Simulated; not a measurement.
# How the conductance of NiSi2/Si/NiSi2 changes with thickness, part 2 of 2

Aim: the conductance of NiSi2/Si/NiSi2 junctions as the barrier thickens. Both electrodes are NiSi2 fluorite(111); the barrier is Si diamond(111) (whole bilayers). In the first transport cell, after relaxation, the nearest pair of electrode and barrier is Si–Si at 2.36 Å, along the normal, at the lower face and Si–Si at 2.36 Å, along the normal, at the upper one. All share a net of side 3.84 Å, which strains the lower electrode by +0.0 % and the barrier by -0.7 %, against typed lattice constants near PBE's. The first steps treat the bulk electrodes alone.

PBE DFT, plane waves, PAW files (the session's first sound run).

So far, transmission at the Fermi level (a spin, zone mean): step 4 (T(E) of the junction) 0.100. Also channels of the lower lead: step 4 1.16.

### 5. Conductance, atomic planes in the barrier 4, gap between the electrodes 8.68 Å

System of this step: NiSi2/Si/NiSi2. The cell holds 54 atoms: 38 Si and 16 Ni. Cell: a = 3.840 Å, b = 3.840 Å, c = 73.410 Å, α = 90.0°, β = 90.0°, γ = 120.0°. Regions: left electrode, 25 atoms (17 Si and 8 Ni); barrier, 4 atoms (4 Si); right electrode, 25 atoms (17 Si and 8 Ni). Vacuum lies along c.

The conductance needs T(E) within ten thermal energies of the Fermi level, on steps under 1.5 kT, and a finer mesh (24×24), since the current can rest on few wavevectors.

The input, input.yaml:

```yaml
crystal:
  lattice:
    - [3.84, 0.0, 0.0]
    - [-1.92, 3.3255375505, 0.0]
    - [0.0, 0.0, 73.4100094174]
  atoms:
    - { symbol: Si, position: [0.0, 0.0, 0.0953548441] }
    - { symbol: Si, position: [0.66666667, 0.33333333, 0.1166287451] }
    - { symbol: Ni, position: [0.0, 0.0, 0.1275334518] }
    - { symbol: Si, position: [0.33333333, 0.66666667, 0.1384381585] }
    - { symbol: Si, position: [0.0, 0.0, 0.1597120595] }
    - { symbol: Ni, position: [0.33333333, 0.66666667, 0.1706167662] }
    - { symbol: Si, position: [0.66666667, 0.33333333, 0.1815214729] }
    - { symbol: Si, position: [0.33333333, 0.66666667, 0.2027953739] }
[... 42 atom lines left out ...]
    - { symbol: Si, position: [0.66666667, 0.33333333, 0.8615618415] }
    - { symbol: Ni, position: [0.0, 0.0, 0.8724665482] }
    - { symbol: Si, position: [0.33333333, 0.66666667, 0.8833712549] }
    - { symbol: Si, position: [0.0, 0.0, 0.9046451559] }
kpoints:
  mp_grid: { grid: [8, 8, 1] }
scf:
  occupations: { method: fermi_dirac, width: 0.1 }
  max_iter: 150
hamiltonian:
  xc: pbe
output:
  transmission:
    kmesh: [24, 24]
    e_range: [-0.26, 0.27]
    de: 0.0375
    leads: [[10, 13], [40, 43]]
```

Launch:

```sh
dft run input.yaml --threads 8 --pin off --max-ram 24576MiB --backend cpu --events-out ev --progress --plain --runs-dir out
```

Run time: 2.3 min. Hardware: 8 threads of Arm Neoverse V2, shared host; peak memory 10 GiB; 16 min of CPU time.

Numbers from this step:

One spin. Transmission, zone mean against energy, zero at the Fermi level:

| energy (eV) | transmission, zone mean |
| --- | --- |
| -0.260 | 0.152 |
| -0.223 | 0.163 |
| -0.185 | 0.167 |
| -0.147 | 0.169 |
| -0.110 | 0.170 |
| -0.072 | 0.175 |
| -0.035 | 0.189 |
| 0.003 | 0.189 |
| 0.040 | 0.179 |
| 0.077 | 0.183 |
| 0.115 | 0.204 |
| 0.152 | 0.193 |
| 0.190 | 0.206 |
| 0.228 | 0.195 |
| 0.265 | 0.206 |

One spin. The open channels, zone mean, lower lead = upper lead by energy, zero at the Fermi level:

| energy (eV) | open channels, zone mean, lower lead = upper lead |
| --- | --- |
| -0.260 | 0.842 |
| -0.223 | 0.852 |
| -0.185 | 0.915 |
| -0.147 | 0.946 |
| -0.110 | 1.01 |
| -0.072 | 1.03 |
| -0.035 | 1.03 |
| 0.003 | 1.06 |
| 0.040 | 1.06 |
| 0.077 | 1.08 |
| 0.115 | 1.13 |
| 0.152 | 1.15 |
| 0.190 | 1.19 |
| 0.228 | 1.26 |
| 0.265 | 1.28 |

Transmission over k1 and k2. At 0.0025 eV from the Fermi level.

Ten even steps from '_' (0.000) to '@' (0.985):
```
________________________________________________
________________________________________________
__________@@..____..@@__________________________
________::##--......--##::______________________
______@@##%%++::....::++%%##@@__________________
______..--++**..==--==..**++--..________________
________..::..==**____**==..::..________________
________....==****++__++****==....______________
______......--__++==@@@@==++__--......__________
______@@--::==____@@@@@@@@@@____==::--@@________
________##++..**++@@@@____@@@@++**..++##________
________::%%**==**==@@______@@==**==**%%::______
__________##++..**++@@@@____@@@@++**..++##______
__________@@--::==____@@@@@@@@@@____==::--@@____
____________......--__++==@@@@==++__--......____
________________....==****++__++****==....______
__________________..::..==**____**==..::..______
__________________..--++**..==--==..**++--..____
____________________@@##%%++::....::++%%##@@____
________________________::##--......--##::______
____________________________@@..____..@@________
________________________________________________
________________________________________________
________________________________________________
```
Columns: k1 (b1) from -0.5 to 0.458; rows upwards: k2 (b2) from -0.5 to 0.458.

G = 1.1e14 S/m² (1/G = 0.00888 Ω µm²). The largest error estimate is 15 %, from the mesh across the current. In the worse lead the potential repeats within 8.8 meV, which the program lets pass, though it still puts 11 % of error on the junction's conductance through them. By hand, Landauer's formula with T at one energy: G = (e²/h) ΣT / A = 3.874e-5 S × 0.378 / 12.77 Å² = 1.1e14 S/m², with T summed over both spins. The printed value averages T over the Fermi window and is 0.98 times this.

### 6. Conductance on a fine mesh, 56 atoms

System of this step: NiSi2/Si/NiSi2. The cell holds 56 atoms: 40 Si and 16 Ni. Its edges and angles: a = 3.840 Å, b = 3.840 Å, c = 76.585 Å, α = 90.0°, β = 90.0°, γ = 120.0°. Regions: left electrode, 25 atoms (17 Si and 8 Ni); barrier, 6 atoms (6 Si); right electrode, 25 atoms (17 Si and 8 Ni). Vacuum lies along c.

Barrier layers are added or taken out in the middle, and the relaxed faces stay.

The input, input.yaml:

```yaml
crystal:
  lattice:
    - [3.84, 0.0, 0.0]
    - [-1.92, 3.3255375505, 0.0]
    - [0.0, 0.0, 76.584780658]
  atoms:
    - { symbol: Si, position: [0.0, 0.0, 0.0914019723] }
    - { symbol: Si, position: [0.66666667, 0.33333333, 0.1117939779] }
    - { symbol: Ni, position: [0.0, 0.0, 0.1222466372] }
    - { symbol: Si, position: [0.33333333, 0.66666667, 0.1326992965] }
    - { symbol: Si, position: [0.0, 0.0, 0.1530913021] }
    - { symbol: Ni, position: [0.33333333, 0.66666667, 0.1635439614] }
    - { symbol: Si, position: [0.66666667, 0.33333333, 0.1739966207] }
    - { symbol: Si, position: [0.33333333, 0.66666667, 0.1943886263] }
[... 44 atom lines left out ...]
    - { symbol: Si, position: [0.0, 0.0, 0.8673007035] }
    - { symbol: Ni, position: [0.33333333, 0.66666667, 0.8777533628] }
    - { symbol: Si, position: [0.66666667, 0.33333333, 0.8882060221] }
    - { symbol: Si, position: [0.33333333, 0.66666667, 0.9085980277] }
kpoints:
  mp_grid: { grid: [8, 8, 1] }
scf:
  occupations: { method: fermi_dirac, width: 0.1 }
  max_iter: 150
hamiltonian:
  xc: pbe
output:
  transmission:
    kmesh: [24, 24]
    e_range: [-0.26, 0.27]
    de: 0.0375
    leads: [[10, 13], [42, 45]]
```

Wall time 3.1 min (8 threads); peak memory 11 GiB.

This step gave:

| Property | Result |
| --- | --- |
| free energy | -118881.8436 eV |
| Fermi energy | 8.615 eV |
| transmission at the Fermi level (a spin, zone mean) | 0.1186 |
| potential step in the lower lead | 9 meV |
| potential step in the upper lead | 9 meV |
| junction conductance | 7.31e13 S/m² |
| error estimates by source, in the log's order | 1.1, 0, 25.9, 12.7, 3.9 % |
| resistance-area product beyond the leads | 0.01210 Ω um² |

One spin. Transmission, zone mean against energy, zero at the Fermi level:

| energy (eV) | transmission, zone mean |
| --- | --- |
| -0.260 | 0.0998 |
| -0.223 | 0.112 |
| -0.185 | 0.123 |
| -0.147 | 0.119 |
| -0.110 | 0.121 |
| -0.072 | 0.132 |
| -0.035 | 0.139 |
| 0.003 | 0.119 |
| 0.040 | 0.108 |
| 0.077 | 0.0989 |
| 0.115 | 0.102 |
| 0.152 | 0.115 |
| 0.190 | 0.112 |
| 0.228 | 0.116 |
| 0.265 | 0.119 |

One spin. The open channels, zone mean, lower lead = upper lead by energy, zero at the Fermi level:

| energy (eV) | open channels, zone mean, lower lead = upper lead |
| --- | --- |
| -0.260 | 0.842 |
| -0.223 | 0.852 |
| -0.185 | 0.915 |
| -0.147 | 0.967 |
| -0.110 | 1.01 |
| -0.072 | 1.03 |
| -0.035 | 1.03 |
| 0.003 | 1.06 |
| 0.040 | 1.06 |
| 0.077 | 1.08 |
| 0.115 | 1.13 |
| 0.152 | 1.15 |
| 0.190 | 1.19 |
| 0.228 | 1.26 |
| 0.265 | 1.28 |

Transmission over k1 and k2. At 0.0025 eV from the Fermi level.

Values, 12 rows by 16 columns, each cell a mean:
```
0.004 0.005 0.006 0.002 0.000 0.000 0.003 0.007 0.005 0.004 0.002 0.000 0.000 0.000 0.001 0.002
0.002 0.007 0.039 0.355 0.181 0.023 0.183 0.352 0.045 0.011 0.001 0.000 0.000 0.000 0.000 0.000
0.000 0.001 0.331 0.580 0.200 0.120 0.122 0.154 0.608 0.266 0.128 0.000 0.000 0.000 0.000 0.000
0.000 0.000 0.016 0.075 0.170 0.280 0.093 0.179 0.226 0.166 0.047 0.007 0.000 0.000 0.000 0.000
0.003 0.004 0.188 0.090 0.127 0.088 0.576 0.830 0.545 0.163 0.103 0.102 0.186 0.018 0.003 0.003
0.005 0.007 0.185 0.574 0.190 0.262 0.625 0.333 0.171 0.714 0.250 0.185 0.486 0.357 0.012 0.005
0.004 0.004 0.011 0.340 0.154 0.195 0.202 0.671 0.490 0.813 0.496 0.145 0.149 0.408 0.043 0.006
0.001 0.001 0.001 0.001 0.137 0.044 0.108 0.214 0.328 0.382 0.241 0.196 0.139 0.053 0.128 0.001
0.000 0.000 0.000 0.000 0.000 0.000 0.187 0.141 0.214 0.138 0.140 0.169 0.169 0.122 0.127 0.000
0.000 0.000 0.000 0.000 0.000 0.000 0.017 0.331 0.549 0.275 0.057 0.074 0.440 0.650 0.042 0.002
0.002 0.001 0.000 0.000 0.000 0.000 0.003 0.006 0.016 0.039 0.128 0.000 0.142 0.029 0.012 0.006
0.004 0.003 0.001 0.000 0.000 0.000 0.003 0.004 0.005 0.004 0.001 0.000 0.000 0.001 0.004 0.004
```
Columns: k1 (b1) from -0.5 to 0.458; rows upwards: k2 (b2) from -0.5 to 0.458.

G = 7.3e13 S/m² (1/G = 0.0137 Ω µm²), 0.65 times the step before of this kind. The largest error estimate is 26 %, from the mesh across the current. In the worse lead the potential repeats within 9 meV, which the program lets pass, though it still puts 13 % of error on the junction's conductance through them.

### 7. Conductance on a fine mesh, atomic planes in the barrier 8, gap between the electrodes 15.03 Å

System of this step: NiSi2/Si/NiSi2. The cell holds 58 atoms: 42 Si and 16 Ni. Cell: a = 3.840 Å, b = 3.840 Å, c = 79.760 Å, α = 90.0°, β = 90.0°, γ = 120.0°. Regions: left electrode, 25 atoms (17 Si and 8 Ni); barrier, 8 atoms (8 Si); right electrode, 25 atoms (17 Si and 8 Ni). Vacuum lies along c.

The input, input.yaml:

```yaml
crystal:
  lattice:
    - [3.84, 0.0, 0.0]
    - [-1.92, 3.3255375505, 0.0]
    - [0.0, 0.0, 79.7595518987]
  atoms:
    - { symbol: Si, position: [0.0, 0.0, 0.0877637829] }
    - { symbol: Si, position: [0.66666667, 0.33333333, 0.1073440995] }
    - { symbol: Ni, position: [0.0, 0.0, 0.1173806983] }
    - { symbol: Si, position: [0.33333333, 0.66666667, 0.127417297] }
    - { symbol: Si, position: [0.0, 0.0, 0.1469976136] }
    - { symbol: Ni, position: [0.33333333, 0.66666667, 0.1570342124] }
    - { symbol: Si, position: [0.66666667, 0.33333333, 0.1670708112] }
    - { symbol: Si, position: [0.33333333, 0.66666667, 0.1866511277] }
[... 46 atom lines left out ...]
    - { symbol: Si, position: [0.33333333, 0.66666667, 0.872582703] }
    - { symbol: Ni, position: [0.66666667, 0.33333333, 0.8826193017] }
    - { symbol: Si, position: [0.0, 0.0, 0.8926559005] }
    - { symbol: Si, position: [0.66666667, 0.33333333, 0.9122362171] }
kpoints:
  mp_grid: { grid: [8, 8, 1] }
scf:
  occupations: { method: fermi_dirac, width: 0.1 }
  max_iter: 150
hamiltonian:
  xc: pbe
output:
  transmission:
    kmesh: [24, 24]
    e_range: [-0.26, 0.27]
    de: 0.0375
    leads: [[10, 13], [44, 47]]
```

Wall time 3.3 min (8 threads); peak memory 12 GiB; 21 min of CPU time.

One spin. Table of transmission, zone mean by energy, zero at the Fermi level:

| energy (eV) | transmission, zone mean |
| --- | --- |
| -0.260 | 0.0543 |
| -0.223 | 0.0519 |
| -0.185 | 0.0790 |
| -0.147 | 0.0901 |
| -0.110 | 0.0994 |
| -0.072 | 0.0851 |
| -0.035 | 0.0760 |
| 0.003 | 0.0767 |
| 0.040 | 0.0643 |
| 0.077 | 0.0438 |
| 0.115 | 0.0518 |
| 0.152 | 0.0577 |
| 0.190 | 0.0628 |
| 0.228 | 0.0528 |
| 0.265 | 0.0557 |

G = 4.4e13 S/m² (1/G = 0.0228 Ω µm²), 0.60 times the step before of this kind. The largest error estimate is 35 %, from the mesh across the current. In the worse lead the potential repeats within 8.9 meV, which the program lets pass, though it still puts 15 % of error on the junction's conductance through them.

### 8. Conductance on a fine mesh, atomic planes in the barrier 12, gap between the electrodes 21.38 Å

System of this step: NiSi2/Si/NiSi2. The cell holds 62 atoms: 46 Si and 16 Ni. Cell: a = 3.840 Å, b = 3.840 Å, c = 86.109 Å, α = 90.0°, β = 90.0°, γ = 120.0°. Regions: left electrode, 25 atoms (17 Si and 8 Ni); barrier, 12 atoms (12 Si); right electrode, 25 atoms (17 Si and 8 Ni). Vacuum lies along c.

The input, input.yaml:

```yaml
crystal:
  lattice:
    - [3.84, 0.0, 0.0]
    - [-1.92, 3.3255375505, 0.0]
    - [0.0, 0.0, 86.10909438]
  atoms:
    - { symbol: Si, position: [0.0, 0.0, 0.0812922265] }
    - { symbol: Si, position: [0.66666667, 0.33333333, 0.0994287228] }
    - { symbol: Ni, position: [0.0, 0.0, 0.1087252393] }
    - { symbol: Si, position: [0.33333333, 0.66666667, 0.1180217559] }
    - { symbol: Si, position: [0.0, 0.0, 0.1361582522] }
    - { symbol: Ni, position: [0.33333333, 0.66666667, 0.1454547688] }
    - { symbol: Si, position: [0.66666667, 0.33333333, 0.1547512853] }
    - { symbol: Si, position: [0.33333333, 0.66666667, 0.1728877817] }
[... 50 atom lines left out ...]
    - { symbol: Si, position: [0.0, 0.0, 0.8819782441] }
    - { symbol: Ni, position: [0.33333333, 0.66666667, 0.8912747607] }
    - { symbol: Si, position: [0.66666667, 0.33333333, 0.9005712772] }
    - { symbol: Si, position: [0.33333333, 0.66666667, 0.9187077735] }
kpoints:
  mp_grid: { grid: [8, 8, 1] }
scf:
  occupations: { method: fermi_dirac, width: 0.1 }
  max_iter: 150
hamiltonian:
  xc: pbe
output:
  transmission:
    kmesh: [24, 24]
    e_range: [-0.26, 0.27]
    de: 0.0375
    leads: [[10, 13], [48, 51]]
```

Wall time 3.6 min (8 threads); peak memory 13 GiB; 23 min of CPU time.

G = 1.2e13 S/m² (1/G = 0.0805 Ω µm²), 0.28 times the step before of this kind. The largest error estimate is 100 %, from the leads' potential steps. In the worse lead the potential repeats within 9 meV, which the program lets pass, though it still puts 100 % of error on the junction's conductance through them.

### 9. Conductance on a fine mesh, atomic planes in the barrier 14, gap between the electrodes 24.55 Å

System of this step: NiSi2/Si/NiSi2. The cell holds 64 atoms: 48 Si and 16 Ni. Cell: a = 3.840 Å, b = 3.840 Å, c = 89.284 Å, α = 90.0°, β = 90.0°, γ = 120.0°. Regions: left electrode, 25 atoms (17 Si and 8 Ni); barrier, 14 atoms (14 Si); right electrode, 25 atoms (17 Si and 8 Ni). Vacuum lies along c.

The input, input.yaml:

```yaml
crystal:
  lattice:
    - [3.84, 0.0, 0.0]
    - [-1.92, 3.3255375505, 0.0]
    - [0.0, 0.0, 89.2838656206]
  atoms:
    - { symbol: Si, position: [0.0, 0.0, 0.0784016233] }
    - { symbol: Si, position: [0.66666667, 0.33333333, 0.095893219] }
    - { symbol: Ni, position: [0.0, 0.0, 0.1048591684] }
    - { symbol: Si, position: [0.33333333, 0.66666667, 0.1138251177] }
    - { symbol: Si, position: [0.0, 0.0, 0.1313167134] }
    - { symbol: Ni, position: [0.33333333, 0.66666667, 0.1402826628] }
    - { symbol: Si, position: [0.66666667, 0.33333333, 0.1492486122] }
    - { symbol: Si, position: [0.33333333, 0.66666667, 0.1667402078] }
[... 52 atom lines left out ...]
    - { symbol: Si, position: [0.33333333, 0.66666667, 0.8861748823] }
    - { symbol: Ni, position: [0.66666667, 0.33333333, 0.8951408316] }
    - { symbol: Si, position: [0.0, 0.0, 0.904106781] }
    - { symbol: Si, position: [0.66666667, 0.33333333, 0.9215983767] }
kpoints:
  mp_grid: { grid: [8, 8, 1] }
scf:
  occupations: { method: fermi_dirac, width: 0.1 }
  max_iter: 150
hamiltonian:
  xc: pbe
output:
  transmission:
    kmesh: [24, 24]
    e_range: [-0.26, 0.27]
    de: 0.0375
    leads: [[10, 13], [50, 53]]
```

The job ended after 3.6 min (8 threads; peak memory 14 GiB; 24 min of CPU time).

One spin. Transmission, zone mean against energy, zero at the Fermi level:

| energy (eV) | transmission, zone mean |
| --- | --- |
| -0.260 | 0.00730 |
| -0.223 | 0.00612 |
| -0.185 | 0.00801 |
| -0.147 | 0.0179 |
| -0.110 | 0.0171 |
| -0.072 | 0.0146 |
| -0.035 | 0.0136 |
| 0.003 | 0.0106 |
| 0.040 | 0.00883 |
| 0.077 | 0.00749 |
| 0.115 | 0.00379 |
| 0.152 | 0.00386 |
| 0.190 | 0.00397 |
| 0.228 | 0.00312 |
| 0.265 | 0.00335 |

G = 7.1e12 S/m² (1/G = 0.141 Ω µm²), 0.57 times the step before of this kind, a change inside the error estimates. The largest error estimate is 178 %, from the leads' potential steps. In the worse lead the potential repeats within 9 meV, which the program lets pass, though it still puts 178 % of error on the junction's conductance through them.

### 10. Comparing the runs

Times are for 8 threads of Arm Neoverse V2, shared host. The series side by side:

| no. | gap between the electrodes (Å) | junction conductance (S/m²) | resistance-area product beyond the leads (Ω um²) | time | memory (GiB) |
| --- | --- | --- | --- | --- | --- |
| 1 | 8.68 | 1.13e14 | 0.007293 | 2.3 min | 10 |
| 2 | 11.85 | 7.31e13 | 0.01210 | 3.1 min | 11 |
| 3 | 15.03 | 4.38e13 | 0.02126 | 3.3 min | 12 |
| 4 | 21.38 | 1.24e13 | 0.07895 | 3.6 min | 13 |
| 5 | 24.55 | 7.08e12 | 0.1396 | 3.6 min | 14 |

The runs together. Transmission, zone mean against energy, zero at the Fermi level:

| energy (eV) | 8.68 | 11.85 | 15.03 | 21.38 | 24.55 |
| --- | --- | --- | --- | --- | --- |
| -0.260 | 0.152 | 0.0998 | 0.0543 | 0.0139 | 0.00730 |
| -0.223 | 0.163 | 0.112 | 0.0519 | 0.0116 | 0.00612 |
| -0.185 | 0.167 | 0.123 | 0.0790 | 0.0161 | 0.00801 |
| -0.147 | 0.169 | 0.119 | 0.0901 | 0.0371 | 0.0179 |
| -0.110 | 0.170 | 0.121 | 0.0994 | 0.0324 | 0.0171 |
| -0.072 | 0.175 | 0.132 | 0.0851 | 0.0276 | 0.0146 |
| -0.035 | 0.189 | 0.139 | 0.0760 | 0.0218 | 0.0136 |
| 0.003 | 0.189 | 0.119 | 0.0767 | 0.0218 | 0.0106 |
| 0.040 | 0.179 | 0.108 | 0.0643 | 0.0135 | 0.00883 |
| 0.077 | 0.183 | 0.0989 | 0.0438 | 0.0179 | 0.00749 |
| 0.115 | 0.204 | 0.102 | 0.0518 | 0.00856 | 0.00379 |
| 0.152 | 0.193 | 0.115 | 0.0577 | 0.00947 | 0.00386 |
| 0.190 | 0.206 | 0.112 | 0.0628 | 0.0104 | 0.00397 |
| 0.228 | 0.195 | 0.116 | 0.0528 | 0.00795 | 0.00312 |
| 0.265 | 0.206 | 0.119 | 0.0557 | 0.00865 | 0.00335 |

### 11. Fit against thickness

This step: Fit of the logarithm of the conductance against the barrier's thickness, from PBE DFT, plane waves, PAW files.

No new run: the logarithm is fitted against the thickness.

This step gave:

```yaml
decay_constant_of_the_conductance: 0.18 Å⁻¹
r_m_s_misfit_of_ln_g: 0.06
```

From the end points alone, β = ln(1.13e+14 / 7.08e+12) / 15.87 Å = 2.77 / 15.87 Å = 0.17 Å⁻¹. One end point carries an error estimate of 178 %; a factor of 2.8 on it would move β by 0.06 Å⁻¹.

### 12. Outcome

| Property | Result |
| --- | --- |
| 1/G at 8.68 Å gap | 0.00888 Ω um² |
| 1/G at 24.6 Å gap | 0.141 Ω um² |
| decay constant β | 0.18 Å⁻¹ |

What this shows: A fit of ln G against d gives β = 0.18 Å⁻¹, and step by step the slopes are 0.14, 0.16, 0.20 and 0.18 Å⁻¹. They differ by more than a fifth, so the fit is an average; how much of this is a real bend and how much error of the runs wasn't traced. At the Fermi level the layers of the barrier in the wide-window run (6 planes) hold from 0.057 to 0.12 states an eV and atom: none is empty there, through tails of the electrodes' states or through bands of its own. The program's largest error estimate on these conductances is 178 %, from the leads' potential steps, in the run that gave 7.1e12 S/m², so that value may be off by a large factor, and what is derived from it shares the doubt. No spin-orbit coupling, phonons, disorder or image charges enter; the interfaces are ordered, one cell wide and lattice-matched by strain. Semilocal gaps are too small, which can bring a band edge of the barrier nearer to the Fermi level than it is.

[Logs are printed without paths, hosts, clocks, repeated set-up lines and the standing remarks that a program may print on its own settings, such as how far it seeks lower states.]

[Hosts, paths, dates, database ids (printed as entryN), source tags and the programs' standing remarks are cut or masked in the printed files.]
